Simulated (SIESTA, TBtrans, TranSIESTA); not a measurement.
# Green-function transport: 11 atomic layers of GaAs(001), As-terminated, between Pd(100) leads (relaxed at zero bias, lead layers held), part 4 of 4

Aim: how much does the transmission of 11 atomic layers of GaAs(001), As-terminated, between Pd(100) leads (relaxed at zero bias, lead layers held) hang on the level of theory, and what does each level cost? The current runs along the third cell vector; the first and last atoms are layers of the leads.

SIESTA 5.4.2, TranSIESTA 5.4.2 and TBtrans 5.4.2; PBE, numerical atomic orbitals (DZP), PseudoDojo norm-conserving files converted to PSML; other levels are named step by step (the session's first sound run).

So far, transmission at the Fermi level: step 6 (T(E) at 0 V) 0.0705; step 8 (case basis SZP, periodic cell) 0.0652; step 10 (LDA PseudoDojo norm-conserving, case functional LDA, periodic …) 0.0857.

In doubt: a PseudoDojo file used here is known to give poor structures and forces (steps 11, 12), which bears on pressures, cells, forces and phonons.

## 11. Self-consistent junction, 0 V (run 2)

This step: PBE, numerical atomic orbitals (DZP), PseudoDojo norm-conserving files converted to PSML; periodic run of the junction (SIESTA 5.4.2).

 The transverse mesh named in this case acts in the transmission step alone.

The input, DEV.fdf:

```
SystemLabel DEV
NumberOfAtoms 37
NumberOfSpecies 3
%block ChemicalSpeciesLabel
  1 46 Pd
  2 33 As
  3 31 Ga
%endblock ChemicalSpeciesLabel
LatticeConstant 1.0 Ang
%block LatticeVectors
  3.940000 0.000000 0.000000
  0.000000 3.940000 0.000000
  0.000000 0.000000 41.990242
%endblock LatticeVectors
AtomicCoordinatesFormat Ang
%block AtomicCoordinatesAndAtomicSpecies
  0.000000 0.000000 0.985000 1
  1.970000 1.970000 0.985000 1
  1.970000 0.000000 2.955000 1
  0.000000 1.970000 2.955000 1
  0.000000 0.000000 4.925000 1
  1.970000 1.970000 4.925000 1
  1.970000 0.000000 6.895000 1
  0.000000 1.970000 6.895000 1
  0.000000 0.000000 8.898115 1
  1.970000 1.970000 8.851780 1
  1.970000 -0.000000 10.809752 1
  0.000000 1.970000 10.937600 1
  -0.000000 -0.000000 12.484055 2
  1.970000 0.000000 14.104060 3
  1.970000 1.970000 15.587205 2
  0.000000 1.970000 17.067426 3
  -0.000000 0.000000 18.535911 2
  1.970000 0.000000 20.010206 3
  1.970000 1.970000 21.485055 2
  -0.000000 1.970000 22.953090 3
  -0.000000 0.000000 24.433216 2
  1.970000 -0.000000 25.915875 3
  1.970000 1.970000 27.535567 2
  1.970000 0.000000 29.210768 1
  0.000000 1.970000 29.082831 1
  0.000000 0.000000 31.170592 1
  1.970000 1.970000 31.123535 1
  1.970000 0.000000 33.121293 1
  -0.000000 1.970000 33.135895 1
  0.000000 0.000000 35.095242 1
  1.970000 1.970000 35.095242 1
  1.970000 0.000000 37.065242 1
  0.000000 1.970000 37.065242 1
  0.000000 0.000000 39.035242 1
  1.970000 1.970000 39.035242 1
  1.970000 0.000000 41.005242 1
  0.000000 1.970000 41.005242 1
%endblock AtomicCoordinatesAndAtomicSpecies
XC.Functional GGA
XC.Authors PBE
PAO.BasisSize DZP
PAO.EnergyShift 0.01 Ry
PAO.SplitNorm 0.15
Mesh.Cutoff 300 Ry
ElectronicTemperature 300 K
Spin non-polarized
MaxSCFIterations 200
SCF.MustConverge true
SCF.DM.Tolerance 0.0001
SCF.H.Tolerance 0.001 eV
SCF.Mixer.Method Pulay
SCF.Mixer.Weight 0.05
SCF.Mixer.History 10
WriteMullikenPop 1
%block kgrid.MonkhorstPack
  8 0 0 0.0
  0 8 0 0.0
  0 0 2 0.0
%endblock kgrid.MonkhorstPack
%block TS.Elecs
  Left
  Right
%endblock TS.Elecs
%block TS.Elec.Left
  HS ELEC.TSHS
  DM-init bulk
  chemical-potential Left
  semi-inf-direction -A3
  electrode-position 1
  bulk true
  Eta 0.0001 eV
  Out-of-core false
  tbt.Out-of-core false
%endblock TS.Elec.Left
%block TS.Elec.Right
  HS ELEC.TSHS
  DM-init bulk
  chemical-potential Right
  semi-inf-direction +A3
  electrode-position end -1
  bulk true
  Eta 0.0001 eV
  Out-of-core false
  tbt.Out-of-core false
%endblock TS.Elec.Right
%block TS.ChemPots
  Left
  Right
%endblock TS.ChemPots
%block TS.ChemPot.Left
  mu V/2
  contour.eq
    begin
      C-Left
      T-Left
    end
%endblock TS.ChemPot.Left
%block TS.Contour.C-Left
  part circle
  from -110.0 eV + V/2 to -10 kT + V/2
  points 40
  method g-legendre
%endblock TS.Contour.C-Left
%block TS.Contour.T-Left
  part tail
  from prev to inf
  points 10
  method g-fermi
%endblock TS.Contour.T-Left
%block TS.ChemPot.Right
  mu -V/2
  contour.eq
    begin
      C-Right
      T-Right
    end
%endblock TS.ChemPot.Right
%block TS.Contour.C-Right
  part circle
  from -110.0 eV - V/2 to -10 kT - V/2
  points 40
  method g-legendre
%endblock TS.Contour.C-Right
%block TS.Contour.T-Right
  part tail
  from prev to inf
  points 10
  method g-fermi
%endblock TS.Contour.T-Right
TS.Elecs.Neglect.Principal true
TS.Contours.Eq.Pole 2.5 eV
%block TS.Contours.nEq
  neq
%endblock TS.Contours.nEq
%block TS.Contour.nEq.neq
  part line
  from -|V|/2 - 5 kT to |V|/2 + 5 kT
  delta 0.02 eV
  method mid-rule
%endblock TS.Contour.nEq.neq
Diag.ParallelOverK true
SaveElectrostaticPotential true
DM.UseSaveDM true
SolutionMethod diagon
TS.HS.Save true
```

The run is started by

```console
$ OMP_NUM_THREADS=1 mpirun -n 4 siesta DEV.fdf > dense.scf0.out
```

The program printed:

```text
[...]
initatomlists: Number of atoms, orbitals, and projectors:     37   692   666
siesta: k-grid: Number of k-points = 77
Attempting to read DM from file... Failed...
InitMesh: MESH = 48 x 48 x 450 = 1036800
[...]
iscf     Eharris(eV)        E_KS(eV)     FreeEng(eV)     dDmax    Ef(eV) dHmax(eV)
[...]
scf:   36  -123545.327020  -123545.327026  -123545.459570  0.000034 -4.794764  0.001635
   scf:   37  -123545.327013  -123545.327020  -123545.459570  0.000035 -4.794755  0.001704
   scf:   38  -123545.327014  -123545.327017  -123545.459570  0.000019 -4.794775  0.001415
   scf:   39  -123545.327014  -123545.327015  -123545.459570  0.000019 -4.794781  0.000809
[...]
SCF Convergence by DM+H criterion
max |DM_out - DM_in|         :     0.0000185043
max |H_out - H_in|      (eV) :     0.0008092209
SCF cycle converged after 39 iterations
siesta:         Total = -123545.327015
siesta:         Fermi =      -4.794781
Job completed
```

Elapsed: 19 min, on 4 MPI ranks of Arm Neoverse V2, shared host; peak memory 1.8 GiB.

Counted from each run's Fermi level, the end layer's on-site energies lie 0.012 eV from those of the bulk electrode, a small step on average.

## 12. Transmission at zero bias

This step: PBE, numerical atomic orbitals (DZP), PseudoDojo norm-conserving files converted to PSML; Hamiltonian of the periodic cell between leads' self-energies (TBtrans 5.4.2).

The input, TBT.fdf:

```
TS.Voltage 0 eV
TBT.HS DEV.TSHS
%block TBT.k
  28 0 0 0.0
  0 28 0 0.0
  0 0 1 0.0
%endblock TBT.k
%block TBT.Contour.line
  from -0.62 eV to 0.62 eV
  delta 0.04 eV
  method mid-rule
%endblock TBT.Contour.line
TBT.T.Bulk true
TBT.DOS.Gf true
TBT.T.Eig 0
TBT.Elecs.Eta 0.0001 eV
%include DEV.fdf
```

The run is started by

```console
$ OMP_NUM_THREADS=1 mpirun -n 4 tbtrans TBT.fdf > dense.tbt0.out
```

The program printed:

```text
[set-up: chosen lines alone; mixer, timer, moment and ruler lines and repeats of a warning are left out throughout]
                           *  WELCOME TO TBtrans  *
reinit: Reading from file TBT.fdf
reinit: System Label: DEV
tbt: Number of transport k-points = 394
tbt: Electronic temperature (reference)             =  300.0000 K
tbt: No applied bias
tbt:           >> Electrodes <<
tbt: >> Left
tbt:   Chemical shift                               =    0.000000 eV
tbt:   Electronic temperature                       =  300.000000 K
[...]
tbt:   Electronic temperature                       =  300.000000 K
tbt:   Electrode self-energy imaginary Eta          =  0.1000E-03 eV
ts:              >> TBtrans contour <<
 Left principal cell is perfect!
 Right principal cell is perfect!
Region (21): [A]-device
  [ 9 -- 29 ]
  [ 1 -- 8 ]
  [ 9 -- 14 ]
  [ 30 -- 37 ]
  [ 23 -- 29 ]
Region (4): [TRI] device region
tbt: [memory] sum of electrode and sparse: 16.868 MB
tbt: Estimated file size of DEV.TBT.nc: 32.401 MB
[...]
Currents (ensure entire Fermi function window):
Left -> Right, V [V] / I [A]:  0.00000     V /  0.00000     A
Left -> Right, V [V] / P [W]:  0.00000     V /  0.00000     W
```

Wall time 18 min (4 MPI ranks); peak memory 0.26 GiB.

One spin. The transmission by energy, zero at the Fermi level:

energy (eV), transmission and a bar from the least value:
```
   -0.600     0.0442 ##########
   -0.560     0.0425 #########
   -0.520     0.0429 ##########
   -0.480     0.0425 #########
   -0.440     0.0434 ##########
   -0.400     0.0458 ############
   -0.360     0.0475 #############
   -0.320     0.0542 ##################
   -0.280     0.0590 #####################
   -0.240     0.0596 #####################
   -0.200     0.0639 #########################
   -0.160     0.0658 ##########################
   -0.120     0.0703 #############################
   -0.080     0.0716 ##############################
   -0.040     0.0654 ##########################
    0.000     0.0637 ########################
    0.040     0.0609 ######################
    0.080     0.0624 #######################
    0.120     0.0591 #####################
    0.160     0.0568 ###################
    0.200     0.0492 ##############
    0.240     0.0406 ########
    0.280     0.0551 ##################
    0.320     0.0374 ######
    0.360     0.0318 ##
    0.400     0.0295 
    0.440     0.0335 ###
    0.480     0.0364 #####
    0.520     0.0384 ######
    0.560     0.0423 #########
    0.600     0.0460 ############
```

The conductance is 0.0639 G0, 3.4 % under that of the case periodic cell. Per area that is a resistance of 0.0313 Ω µm².

## 13. The ladder of levels

This step: transmission of one junction over levels of basis, functional and code, with cost (SIESTA post-processed).

The levels are set side by side. They share one geometry, unless a row names other leads, so they differ by the settings that each row names.

Times from shared hosts; unsound rungs are left out. Ladder, by row:

```csv
level,program,"T at E_F, sum over listed spins",conductance (G0),r.m.s. of T(E) from the first row,"core-minutes, all zero-bias steps"
periodic cell,TBtrans,0.0705,0.06618,0,91.14
"basis SZP, periodic cell",TBtrans,0.06522,0.06373,0.006557,34.05
"functional LDA, periodic cell",TBtrans,0.08565,0.08091,0.01308,88.47
"periodic cell, transverse k mesh 28×28",TBtrans,0.06373,0.06393,0.007465,146.9
```

1e-10 stands for smaller values and for energies where a level's lead has no channel. Table of transmission by energy, zero at the Fermi level:

```csv
energy (eV),periodic cell,"basis SZP, periodic cell","functional LDA, periodic cell","periodic cell, transverse k mesh …"
-0.600,0.0468,0.0454,0.0587,0.0442
-0.520,0.0428,0.0426,0.0506,0.0429
-0.440,0.0396,0.0398,0.0475,0.0434
-0.360,0.0455,0.0455,0.0552,0.0475
-0.320,0.0655,0.0658,0.0785,0.0542
-0.240,0.0531,0.0564,0.0673,0.0596
-0.160,0.0612,0.0570,0.0784,0.0658
-0.120,0.0733,0.0668,0.0851,0.0703
-0.080,0.0696,0.0742,0.0828,0.0716
0.000,0.0705,0.0652,0.0857,0.0637
0.080,0.0619,0.0605,0.0749,0.0624
0.160,0.0734,0.0665,0.0913,0.0568
0.240,0.0272,0.0258,0.0332,0.0406
0.360,0.0381,0.0335,0.0475,0.0318
0.440,0.0354,0.0297,0.0488,0.0335
0.520,0.0390,0.0316,0.0566,0.0384
0.600,0.0498,0.0353,0.0662,0.0460
```

## 14. Outcome

| Item | Value |
| --- | --- |
| conductance, periodic cell | 0.0662 G₀ |
| conductance, basis SZP, periodic cell | 0.0637 G₀ |
| conductance, functional LDA, periodic cell | 0.0809 G₀ |
| conductance, periodic cell, transverse k mesh 28×28 | 0.0639 G₀ |
| largest force component left on a free atom in the relaxation shown, at its settings | 0.0599 eV/Å |

In words: The conductance is 0.0662 G0 by periodic cell and spans 0.0637 (basis SZP, periodic cell) to 0.0809 G0 (functional LDA, periodic cell) over the 4 levels of the ladder counted here; side tests aren't counted. So the choice matters moderately. In the case periodic cell the junction passes 2.1 % of what the lead's channels allow. Among rungs that give a conductance the cost spans 34 to 147 core-minutes on shared hosts, where costs within about 30 % count as alike and the number of cycles enters too; among the ladder's rungs the cheapest within 10 % of the conductance by periodic cell is basis SZP, periodic cell, a match at the Fermi level that need not hold over the whole curve. In the case basis SZP, periodic cell T(E) doesn't run one way near the Fermi level; it lies from 0.057 to 0.074 within 0.08 eV. T(E) is not on one transverse mesh throughout (14×14 and 28×28), so differences between cases hold the meshes' errors too. The join to the bulk electrodes is poor in 1 of the transmission runs shown, as the density of states beside them shows, so differences of a few per cent between cases aren't significant. The barrier is strained to the lead's lattice, with one termination and registry; semilocal functionals give it too small a gap. Of the session's 16 records, 4 are not shown: repeated electrode runs and relaxations, cycles of the same form as earlier ones, some side tests of settings, or summaries that rest on unsound runs.

[Logs are printed without paths, hosts, clocks, repeated set-up lines and the standing remarks that a program may print on its own settings, such as how far it seeks lower states.]

[Hosts, paths, dates, database ids (printed as entryN), source tags and the programs' standing remarks are cut or masked in the printed files.]

[The hand estimate by Mott's formula is printed only where it lies within 25 % of the full integral.]
